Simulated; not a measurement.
# 2H-TaSTe monolayer in a perpendicular field, part 2 of 3

Wanted: the out-of-plane response of the 2H-TaSTe monolayer. A positive field points along +c.

Plane-wave DFT, PBE-D3(BJ), built-in PAW.

So far. Step 2 (Relaxation): The lattice constant a goes from 3.657 to 3.485 Å.

**3. Atoms held, field 0, start network**

A sawtooth potential applies the field, turning back in the middle of the vacuum. With the dipole correction the typed value is the field outside the slab. The induced dipole is small, so the SCF threshold is tight.

The cell differs from the one that the last finished run ended in (c 38.048 → 21.379 Å).

The input, input.yaml:

```yaml
crystal:
  lattice:
    - [3.4852686898, 0.0, 0.0]
    - [-1.7426343449, 3.0183312244, 0.0]
    - [0.0, 0.0, 21.3791034996]
  atoms:
    - { symbol: Te, position: [0.3333333333, 0.6666666667, 0.4209718148] }
    - { symbol: Ta, position: [0.0, 0.0, 0.512384027] }
    - { symbol: S, position: [0.3333333333, 0.6666666667, 0.5790281852] }
kpoints:
  mp_grid: { grid: [18, 18, 1] }
  band_path:
    path: [[0, 0, 0], [0.5, 0, 0], [0.33333333, 0.33333333, 0], [0, 0, 0]]
    npoints: 16
hamiltonian:
  xc: pbe
  dispersion: d3bj
scf:
  occupations: { method: fermi_dirac, width: 0.02585 }
  convergence: { dr2_threshold: 1.0e-10 }
efield:
  axis: 3
  dipole_correction: true
  ramp_position: 0.97
  ramp_width: 0.06
  amplitude: 0
output:
  dos: { projected: true, e_range: [-6, 5] }
  bader: true
  write_potential: true
  write_density: true
  volumetric_format: npy
  elf: true
```

Command:

```
$ dft run input.yaml --threads 4 --pin off --max-ram 6144MiB --backend cpu --events-out ev --progress --plain --runs-dir out
```

Numbers of over 12 decimals in the logs are rounded to 6 here.

The log of the run:

```text
[...]
Crystal: 3 atoms, lattice volume = 224.902 Å³
Basis set: ecut = 420 eV, 4337 PW (Γ)
Bands: 22, of which v1, the nominal top of the filled ones, is band 18 counted from 1 (17 counted from 0)
Symmetry: 6 space group operations
[...]
k-points: 37 of 324 (time reversal used)
[...]
SCF iter   1: F=—  HF=-17817.258639 eV  |F-HF|=—  |Δ(HF+E_count)|=         —  Δρ=3.20e-3  dr2=1.93e-1  ethr=1.77e-3  p=-0.055 e·Å  D=-4.40e-2 V/Å  ΔV_dip=0.94 eV  dr2_dipole=3.99e-2  V_vac-E_F(+/−)=5.14/4.20 eV  ⟨swp⟩=10.0  Hψ=4962  notcnv=0
efield: sawtooth ramp at fractional position 0.9700 (set: `efield.ramp_position`, or a place that a band, a saddle search or an elastic batch's reference lends), width 0.0600; the density the first Hamiltonian is built on has a dipole p = -0.055 e·Å; the dipole correction subtracts the counter field D = -4.40e-2 V/Å, which shifts the + side's vacuum level by +0.94 eV against the − side's; the planar-averaged density in the ramp window peaks in size at 1.9e-5 e/Å³
[...]
SCF iter   2: F=—  HF=-17817.249406 eV  |F-HF|=—  |Δ(HF+E_count)|=   9.23e-3  Δρ=1.96e-3  dr2=2.40e-2  ethr=5.51e-4  p=-0.032 e·Å  D=-2.60e-2 V/Å  ΔV_dip=0.56 eV  dr2_dipole=1.06e-3  V_vac-E_F(+/−)=5.42/4.87 eV  ⟨swp⟩=2.7  Hψ=1387  notcnv=0  defer=4
[...]
SCF iter  13: F=-17817.244617 eV  HF=-17817.244617 eV  |F-HF|=4.73e-11  |Δ(HF+E_count)|=  3.09e-10  Δρ=8.21e-8  dr2=2.40e-11  ethr=1.00e-12  p=-0.036 e·Å  D=-2.93e-2 V/Å  ΔV_dip=0.63 eV  dr2_dipole=2.35e-12  V_vac-E_F(+/−)=5.42/4.79 eV  ⟨swp⟩=3.8  Hψ=1995  notcnv=0
SCF 1 converged in 13 iterations: F = -17817.244617 eV  dr2 = 2.40e-11
[...]
NSCF: frozen V_eff on 49 k-points
efield: sawtooth ramp at fractional position 0.9700 (kept from the solve that this one continues, or follows in the run), width 0.0600; the density the first Hamiltonian is built on has a dipole p = -0.036 e·Å; the dipole correction subtracts the counter field D = -2.93e-2 V/Å, which shifts the + side's vacuum level by +0.63 eV against the − side's; the planar-averaged density in the ramp window peaks in size at 4.7e-6 e/Å³
[...]
SCF converged after 13 iterations
Free energy (F): -17817.244617 eV
[...]
Internal energy: -17817.234316 eV  (E = F + TS)
E sigma→0 (E₀):  -17817.239467 eV
Entropy (-TS):   -0.010301 eV (-3.434 meV/atom)
Fermi energy:    -0.164303 eV
Dipole field:    D = -0.029336 V/Å  (p = -0.036461 e·Å, saw-weighted, corrected)
Work function:   Φ+ = 5.4154 eV   Φ− = 4.7882 eV
Levels:          The Fermi level and band energies are counted from a zero that moves with the ramp; work functions are not
[...]
--- Band table (eV; the first three rows and the last of 37) ---
  k-point 0: bands = [... 14 lower, -2.3650, -0.5134, -0.5134, 0.7402, 2.9151, 2.9151, 3.3918, 3.3918]
  k-point 1: bands = [... 14 lower, -2.3135, -0.6328, -0.5584, 0.6991, 2.8655, 2.9729, 3.1448, 3.3504]
  k-point 2: bands = [... 14 lower, -2.2538, -0.9597, -0.6660, 0.5568, 2.5947, 2.9337, 3.0053, 3.3664]
  k-point 36: bands = [... 14 lower, -3.6589, -3.2808, -1.8572, 0.1476, 1.6771, 3.0444, 3.7659, 4.9229]
--- Bader charges: 3 sites ---
  site symbol  charge [e]  shift [e]
     0     Te     -0.5326     0.0008
     1     Ta      1.4720     0.0035
     2      S     -0.9394     0.0027
  estimated error of the sums over rays = 6.8e-4 e
```

Elapsed: 14 s, on 4 threads of Arm Neoverse V2, shared host; peak memory 0.6 GiB; 54 s of CPU time.

The column dr2 measures how far the density is from self-consistency, as an energy; F and HF (Harris–Foulkes) agree once it is small.

This step gave:

```yaml
energy_at_zero_smearing: -17817.2395 eV
work_function_upper_face: 5.415 eV
work_function_lower_face: 4.788 eV
dipole_along_the_normal: -0.03646 e·Å
step_between_the_vacuum_levels: 0.6272 eV
```

Running mean over a fixed 2.5 Å (it still follows the layers) of the planar mean; the ramp of the sawtooth is left out. Electron's electrostatic potential energy less the Fermi level against z:

| z (Å) | electron's electrostatic potential energy less the Fermi level (eV) |
| --- | --- |
| 2.97 | 4.79 |
| 3.41 | 4.79 |
| 3.86 | 4.79 |
| 4.16 | 4.79 |
| 4.60 | 4.79 |
| 5.05 | 4.78 |
| 5.49 | 4.77 |
| 5.94 | 4.73 |
| 6.24 | 4.65 |
| 6.68 | 4.30 |
| 7.13 | 3.20 |
| 7.57 | 1.96 |
| 8.02 | 1.10 |
| 8.46 | -0.349 |
| 8.76 | -1.32 |
| 9.20 | -2.86 |
| 9.65 | -4.79 |
| 10.10 | -6.77 |
| 10.54 | -8.26 |
| 10.84 | -8.76 |
| 11.28 | -9.17 |
| 11.73 | -8.78 |
| 12.17 | -6.23 |
| 12.62 | -3.04 |
| 12.92 | -1.36 |
| 13.36 | 0.905 |
| 13.81 | 3.03 |
| 14.25 | 4.64 |
| 14.70 | 5.23 |
| 15.14 | 5.37 |
| 15.44 | 5.40 |
| 15.89 | 5.41 |
| 16.33 | 5.41 |
| 16.78 | 5.42 |
| 17.22 | 5.42 |
| 17.52 | 5.42 |
| 17.96 | 5.42 |
| 18.41 | 5.42 |

The density of states has structure finer than the step of the table below, so its rows give means over 0.2 eV, whole bins alone (the curve runs from -6 to 1.99 eV). Peaks (eV: height): -4.15: 4.89, -3.77: 7.88, -3.11: 6.77, -2.88: 7.64, -2.09: 7.52, -1.67: 20.4, -0.05: 8.92.

The density of states by energy, zero at the Fermi level; means over each step:

| energy (eV) | density of states (states/eV a cell) |
| --- | --- |
| -5.8 | 0.454 |
| -5.6 | 1.07 |
| -5.4 | 1.65 |
| -5.2 | 2.22 |
| -5.0 | 2.45 |
| -4.8 | 2.89 |
| -4.6 | 2.38 |
| -4.4 | 1.63 |
| -4.2 | 3.55 |
| -4.0 | 0.738 |
| -3.8 | 5.51 |
| -3.6 | 1.09 |
| -3.4 | 1.69 |
| -3.2 | 4.26 |
| -3.0 | 4.26 |
| -2.8 | 2.47 |
| -2.6 | 0.860 |
| -2.4 | 0.871 |
| -2.2 | 1.68 |
| -2.0 | 1.33 |
| -1.8 | 1.05 |
| -1.6 | 8.15 |
| -1.4 | 1.82 |
| -1.2 | 1.26 |
| -1.0 | 1.39 |
| -0.8 | 2.08 |
| -0.6 | 1.47 |
| -0.4 | 1.34 |
| -0.2 | 1.80 |
| 0.0 | 4.28 |
| 0.2 | 1.76 |
| 0.4 | 0.522 |
| 0.6 | 0.459 |
| 0.8 | 0.445 |
| 1.0 | 0.0159 |
| 1.2 | 0 |
| 1.4 | 0 |
| 1.6 | 0 |
| 1.8 | 0.0477 |

Projected DOS per atom over height of the atomic layer and energy from the Fermi level. Layers: Te Ta S from below.

Ten even steps from '0' (0.00 states/eV) to '9' (2.19 states/eV), each cell a mean:
```
010
000
000
010
020
292
141
330
320
833
622
311
210
258
238
336
224
323
334
234
122
000
```
Columns: height of the atomic layer (Å) from 9 to 12.4 (not evenly spaced); rows upwards: energy from the Fermi level (eV) from -5.96 to 1.96.

Electronic bands along the path, in eV, zero at the Fermi level:

| point | band 14 | band 15 | band 16 | band 17 | band 18 | band 19 | band 20 | band 21 |
| --- | --- | --- | --- | --- | --- | --- | --- | --- |
| Γ | -2.90 | -2.20 | -0.35 | -0.35 | 0.90 | 3.08 | 3.08 | 3.56 |
| halfway | -2.87 | -2.77 | -1.61 | -0.70 | -0.06 | 2.14 | 2.78 | 3.50 |
| M | -3.76 | -3.10 | -1.67 | -0.61 | -0.42 | 2.76 | 2.90 | 3.44 |
| halfway | -3.70 | -3.27 | -2.29 | -1.64 | 0.10 | 2.38 | 3.22 | 3.70 |
| K | -4.00 | -3.49 | -3.12 | -1.69 | 0.31 | 1.84 | 3.21 | 3.93 |
| halfway | -3.26 | -2.82 | -1.72 | -1.20 | 0.04 | 1.96 | 2.73 | 3.38 |
| Γ | -2.90 | -2.20 | -0.35 | -0.35 | 0.90 | 3.08 | 3.08 | 3.56 |

ELF in the ca plane at fractional y = 0.667, with atoms of Te and S within 0.2 Å of it. It is the smooth field of the valence electrons, not physical close to the nuclei.

Ten even steps from '0' (0.00) to '9' (0.92), each cell a mean:
```
00000000000123444311211232100000000000000000
00000000000011233211221111000000000000000000
00000000002355556521113565421000000000000000
00000000146876545652137899875200000000000000
00000001368975213553268768997520000000000000
00000002479963001442267205998631000000000000
00000002478973002442268427998520000000000000
00000001257876434653258889986310000000000000
00000000024676556642125788753100000000000000
```
Columns run along c (16.0 Å, from fractional 0.17 to 0.92 of the cell), rows up along a (3.5 Å). Atoms in or near the plane, at fractional coordinates: Te at (0.42, 0.33), S at (0.58, 0.33).

Electrostatic potential energy in the ca plane at fractional y = 0.667, with atoms of Te and S within 0.2 Å of it. With pseudopotentials it is smooth inside the atoms' cores, unlike the true potential.

Values in eV, 5 rows by 16 columns, each cell a mean:
```
  5   5   5   5   5   4   3   1  -5 -11   1   4   5   5   5   5
  5   5   5   5   5   4  -1  -7  -3  -7  -2   3   5   5   5   5
  5   5   5   5   5   4  -9  -4  -6  -3 -23  -9   5   5   5   5
  5   5   5   5   5   3  -7   2  -8  -4 -26 -13   5   5   5   5
  5   5   5   5   5   4  -6 -12  -3  -4 -10  -1   5   5   5   5
```
Columns run along c (16.0 Å, from fractional 0.09 to 0.84 of the cell; values clipped at the 3rd and 97th percentile), rows up along a (3.5 Å). Atoms in or near the plane, at fractional coordinates: Te at (0.42, 0.33), S at (0.58, 0.33).

Valence density in the ca plane at fractional y = 0.667, with atoms of Te and S within 0.2 Å of it. It is the smooth field of the valence electrons, not physical close to the nuclei.

Ten steps, logarithmic in the rise over the least value, from '0' (0 e/Å³) to '9' (15 e/Å³), each cell a mean:
```
00000000000001111122222111000000000000000000
00000000000001111122322110000000000000000000
00000000000011222222222221100000000000000000
00000000000123443222223333210000000000000000
00000000000135786321224444320000000000000000
00000000000237998421234324421000000000000000
00000000000236997421224434420000000000000000
00000000000124564322223444310000000000000000
00000000000012332222222322100000000000000000
```
Columns run along c (16.0 Å, from fractional 0.17 to 0.92 of the cell), rows up along a (3.5 Å). Atoms in or near the plane, at fractional coordinates: Te at (0.42, 0.33), S at (0.58, 0.33).

The work function of the upper face is 5.42 eV.

**4. Atoms held, field 0.1 V/Å**

input.yaml: that of step 3 with these lines changed.

```diff
@@ -23,8 +23,6 @@
   dipole_correction: true
-  ramp_position: 0.97
-  ramp_width: 0.06
-  amplitude: 0
+  ramp_position: 0.9415
+  ramp_width: 0.1015
+  amplitude: 0.1
 output:
-  dos: { projected: true, e_range: [-6, 5] }
-  bader: true
   write_potential: true
@@ -32,2 +30 @@
   volumetric_format: npy
-  elf: true
```

The log of the run:

```text
[...]
Crystal: 3 atoms, lattice volume = 224.902 Å³
Basis set: ecut = 420 eV, 4337 PW (Γ)
Bands: 22, of which v1, the nominal top of the filled ones, is band 18 counted from 1 (17 counted from 0)
Symmetry: 6 space group operations
[...]
k-points: 37 of 324 (time reversal used)
[...]
--- Band table (eV; the first three rows and the last of 37) ---
  k-point 0: bands = [... 14 lower, -2.3719, -0.5123, -0.5123, 0.7533, 2.9207, 2.9207, 3.3896, 3.3896]
  k-point 1: bands = [... 14 lower, -2.3198, -0.6323, -0.5575, 0.7115, 2.8715, 2.9787, 3.1374, 3.3481]
  k-point 2: bands = [... 14 lower, -2.2588, -0.9607, -0.6656, 0.5673, 2.5893, 2.9448, 3.0091, 3.3662]
  k-point 36: bands = [... 14 lower, -3.6520, -3.2785, -1.8580, 0.1482, 1.6806, 3.0428, 3.7648, 4.9089]
[key lines of the parts left out:]
SCF converged after 13 iterations
Free energy (F): -17817.242614 eV
Fermi energy:    -0.160009 eV
Dipole field:    D = -0.002888 V/Å  (p = -0.003590 e·Å, saw-weighted, corrected)
```

It took 8.3 s on 4 threads; peak memory 0.58 GiB.

The dipole is -0.00359 e·Å, 0.0329 e·Å from its value without field.

**5. Atoms held, field -0.1 V/Å**

input.yaml: that of step 4 with these lines changed.

```diff
@@ -25,3 +25,3 @@
   ramp_width: 0.1015
-  amplitude: 0.1
+  amplitude: -0.1
 output:
```

The log of the run:

```text
[...]
Crystal: 3 atoms, lattice volume = 224.902 Å³
Basis set: ecut = 420 eV, 4337 PW (Γ)
Bands: 22, of which v1, the nominal top of the filled ones, is band 18 counted from 1 (17 counted from 0)
Symmetry: 6 space group operations
[...]
k-points: 37 of 324 (time reversal used)
[...]
--- Band table (eV; the first three rows and the last of 37) ---
  k-point 0: bands = [... 14 lower, -2.3493, -0.5056, -0.5056, 0.7357, 2.9183, 2.9183, 3.4028, 3.4028]
  k-point 1: bands = [... 14 lower, -2.2984, -0.6245, -0.5504, 0.6953, 2.8679, 2.9759, 3.1582, 3.3616]
  k-point 2: bands = [... 14 lower, -2.2399, -0.9497, -0.6576, 0.5550, 2.6079, 2.9303, 3.0101, 3.3756]
  k-point 36: bands = [... 14 lower, -3.6571, -3.2741, -1.8474, 0.1559, 1.6824, 3.0548, 3.7757, 4.9452]
[key lines of the parts left out:]
SCF converged after 13 iterations
Free energy (F): -17817.249905 eV
Fermi energy:    -0.159733 eV
Dipole field:    D = -0.055750 V/Å  (p = -0.069291 e·Å, saw-weighted, corrected)
```

The job ended after 8.2 s (4 threads; peak memory 0.58 GiB; 32 s of CPU time).

The dipole is -0.0693 e·Å, -0.0328 e·Å from its value without field.

**6. Atoms held, field 0.2 V/Å**

input.yaml: that of step 5 with these lines changed.

```diff
@@ -25,3 +25,3 @@
   ramp_width: 0.1015
-  amplitude: -0.1
+  amplitude: 0.2
 output:
```

The log of the run:

```text
[...]
Crystal: 3 atoms, lattice volume = 224.902 Å³
Basis set: ecut = 420 eV, 4337 PW (Γ)
Bands: 22, of which v1, the nominal top of the filled ones, is band 18 counted from 1 (17 counted from 0)
Symmetry: 6 space group operations
[...]
k-points: 37 of 324 (time reversal used)
[...]
--- Band table (eV; the first three rows and the last of 37) ---
  k-point 0: bands = [... 14 lower, -2.3846, -0.5170, -0.5170, 0.7603, 2.9205, 2.9205, 3.3817, 3.3817]
  k-point 1: bands = [... 14 lower, -2.3319, -0.6375, -0.5623, 0.7179, 2.8712, 2.9787, 3.1177, 3.3401]
  k-point 2: bands = [... 14 lower, -2.2697, -0.9676, -0.6709, 0.5720, 2.5765, 2.9490, 3.0072, 3.3603]
  k-point 36: bands = [... 14 lower, -3.6509, -3.2819, -1.8644, 0.1430, 1.6783, 3.0353, 3.7579, 4.8886]
[key lines of the parts left out:]
SCF converged after 13 iterations
Free energy (F): -17817.243900 eV
Fermi energy:    -0.161462 eV
Dipole field:    D = 0.023590 V/Å  (p = 0.029319 e·Å, saw-weighted, corrected)
```

It took 8.3 s on 4 threads; peak memory 0.58 GiB.

The dipole is 0.0293 e·Å, 0.0658 e·Å from its value without field.

**7. Atoms held, field -0.2 V/Å**

input.yaml: that of step 6 with these lines changed.

```diff
@@ -25,3 +25,3 @@
   ramp_width: 0.1015
-  amplitude: 0.2
+  amplitude: -0.2
 output:
```

The log of the run:

```text
[...]
Crystal: 3 atoms, lattice volume = 224.902 Å³
Basis set: ecut = 420 eV, 4337 PW (Γ)
Bands: 22, of which v1, the nominal top of the filled ones, is band 18 counted from 1 (17 counted from 0)
Symmetry: 6 space group operations
[...]
k-points: 37 of 324 (time reversal used)
[...]
--- Band table (eV; the first three rows and the last of 37) ---
  k-point 0: bands = [... 14 lower, -2.3394, -0.5036, -0.5036, 0.7251, 2.9158, 2.9158, 3.4082, 3.4082]
  k-point 1: bands = [... 14 lower, -2.2892, -0.6220, -0.5482, 0.6856, 2.8640, 2.9732, 3.1642, 3.3671]
  k-point 2: bands = [... 14 lower, -2.2318, -0.9456, -0.6550, 0.5474, 2.6145, 2.9201, 3.0092, 3.3792]
  k-point 36: bands = [... 14 lower, -3.6612, -3.2731, -1.8432, 0.1584, 1.6820, 3.0593, 3.7796, 4.9613]
[key lines of the parts left out:]
SCF converged after 13 iterations
Free energy (F): -17817.258475 eV
Fermi energy:    -0.160880 eV
Dipole field:    D = -0.082148 V/Å  (p = -0.102101 e·Å, saw-weighted, corrected)
```

The job ended after 8.3 s (4 threads; peak memory 0.58 GiB).

The dipole is -0.102 e·Å, -0.0656 e·Å from its value without field.

**8. Atoms held, field 0.35 V/Å**

input.yaml: that of step 7 with these lines changed.

```diff
@@ -23,6 +23,8 @@
   dipole_correction: true
-  ramp_position: 0.9415
-  ramp_width: 0.1015
-  amplitude: -0.2
+  ramp_position: 0.9141
+  ramp_width: 0.1563
+  amplitude: 0.35
 output:
+  dos: { projected: true, e_range: [-6, 5] }
+  bader: true
   write_potential: true
@@ -30 +32,2 @@
   volumetric_format: npy
+  elf: true
```

The log of the run:

```text
[...]
Crystal: 3 atoms, lattice volume = 224.902 Å³
Basis set: ecut = 420 eV, 4337 PW (Γ)
Bands: 22, of which v1, the nominal top of the filled ones, is band 18 counted from 1 (17 counted from 0)
Symmetry: 6 space group operations
[...]
k-points: 37 of 324 (time reversal used)
[...]
k-point 2: bands = [... 14 lower, -2.2879, -0.9796, -0.6807, 0.5770, 2.5503, 2.9491, 3.0023, 3.3415]
  k-point 36: bands = [... 14 lower, -3.6513, -3.2886, -1.8754, 0.1336, 1.6732, 3.0221, 3.7455, 4.8554]
--- Bader charges: 3 sites ---
  site symbol  charge [e]  shift [e]
     0     Te     -0.5521     0.0008
     1     Ta      1.4741     0.0035
     2      S     -0.9220     0.0027
  estimated error of the sums over rays = 6.9e-4 e
[key lines of the parts left out:]
SCF converged after 13 iterations
Free energy (F): -17817.252006 eV
Fermi energy:    -0.165346 eV
Dipole field:    D = 0.063387 V/Å  (p = 0.078783 e·Å, saw-weighted, corrected)
```

The job ended after 14 s (4 threads; peak memory 0.59 GiB; 55 s of CPU time).

The dipole is 0.0788 e·Å, 0.115 e·Å from its value without field.

**9. Response, atoms held**

This step: plane-wave DFT, PBE-D3(BJ), built-in PAW; response to a field along the normal, atoms held.

The dipoles give the slope, and the difference of two potentials shows where the field is screened.

This step gave:

```
equivalent conductor thickness p/(ε₀AE) : 5.651 Å
distance between the outer atoms        : 3.379 Å
```

The dipole of the cell by applied field:

| applied field (V/Å) | dipole of the cell (e·Å) |
| --- | --- |
| -0.200 | -0.102 |
| -0.100 | -0.0693 |
| 0.000 | -0.0365 |
| 0.100 | -0.00359 |
| 0.200 | 0.0293 |
| 0.350 | 0.0788 |

Local field over the applied field, running mean. From the potentials at -0.1 and 0.1 V/Å; running mean over 2.5 Å. Local field over applied field against z:

| z (Å) | local field over applied field |
| --- | --- |
| 4.5 | 0.997 |
| 5.0 | 0.992 |
| 5.5 | 0.977 |
| 6.0 | 0.939 |
| 6.5 | 0.857 |
| 7.0 | 0.718 |
| 7.5 | 0.549 |
| 8.0 | 0.374 |
| 8.5 | 0.210 |
| 9.0 | 0.0919 |
| 9.5 | 0.0489 |
| 10.0 | 0.0386 |
| 10.5 | 0.0314 |
| 11.0 | 0.0415 |
| 11.5 | 0.0661 |
| 12.0 | 0.107 |
| 12.5 | 0.211 |
| 13.0 | 0.375 |
| 13.5 | 0.555 |
| 14.0 | 0.728 |
| 14.5 | 0.869 |
| 15.0 | 0.950 |
| 15.5 | 0.983 |
| 16.0 | 0.995 |
| 16.5 | 0.998 |
| 17.0 | 1.000 |

Electrons, planar mean, per unit field. The induced electron density by z:

| z (Å) | induced electron density (e/Å³ per V/Å) |
| --- | --- |
| 4.5 | 1.2e-5 |
| 5.0 | 3.7e-5 |
| 5.5 | 1.1e-4 |
| 6.0 | 3.0e-4 |
| 6.5 | 7.7e-4 |
| 7.0 | 0.00178 |
| 7.5 | 0.00317 |
| 8.0 | 0.00301 |
| 8.5 | 8.8e-4 |
| 9.0 | 7.9e-4 |
| 9.5 | 6.2e-4 |
| 10.0 | -8.6e-4 |
| 10.5 | -9.0e-4 |
| 11.0 | 0.00105 |
| 11.5 | 2.8e-4 |
| 12.0 | -8.9e-4 |
| 12.5 | -7.8e-4 |
| 13.0 | -0.00311 |
| 13.5 | -0.00346 |
| 14.0 | -0.00178 |
| 14.5 | -6.8e-4 |
| 15.0 | -2.3e-4 |
| 15.5 | -7.2e-5 |
| 16.0 | -2.1e-5 |
| 16.5 | -5.8e-6 |
| 17.0 | -1.6e-6 |

By hand: between -0.1 and 0.1 V/Å the dipole changes by 0.06570 e·Å, a slope of 0.3285 e·Å²/V. A perfect conductor of thickness t has p = ε₀AEt, so t = 180.95 × 0.3285 / 10.520 = 5.65 Å (e/ε₀ = 180.95 V·Å, A in Å²).

The induced dipole is that of a conductor 5.65 Å thick.

[end of part 2 of 3]

[Logs are printed without paths, hosts, clocks, repeated set-up lines and the standing remarks that a program may print on its own settings, such as how far it seeks lower states.]

[Hosts, paths, dates, database ids (printed as entryN), source tags and the programs' standing remarks are cut or masked in the printed files.]

[Maps of the electrostatic potential energy from the program leave out the sawtooth potential of an applied field or a dipole correction, so their vacuum need not be flat; planar profiles and work functions include it.]

[The density of states shown here was stored with 400 of the rows of the run's finer table, so its peaks can read low, often by over a quarter, or be missed, and its means over a window can be off by a tenth or more.]
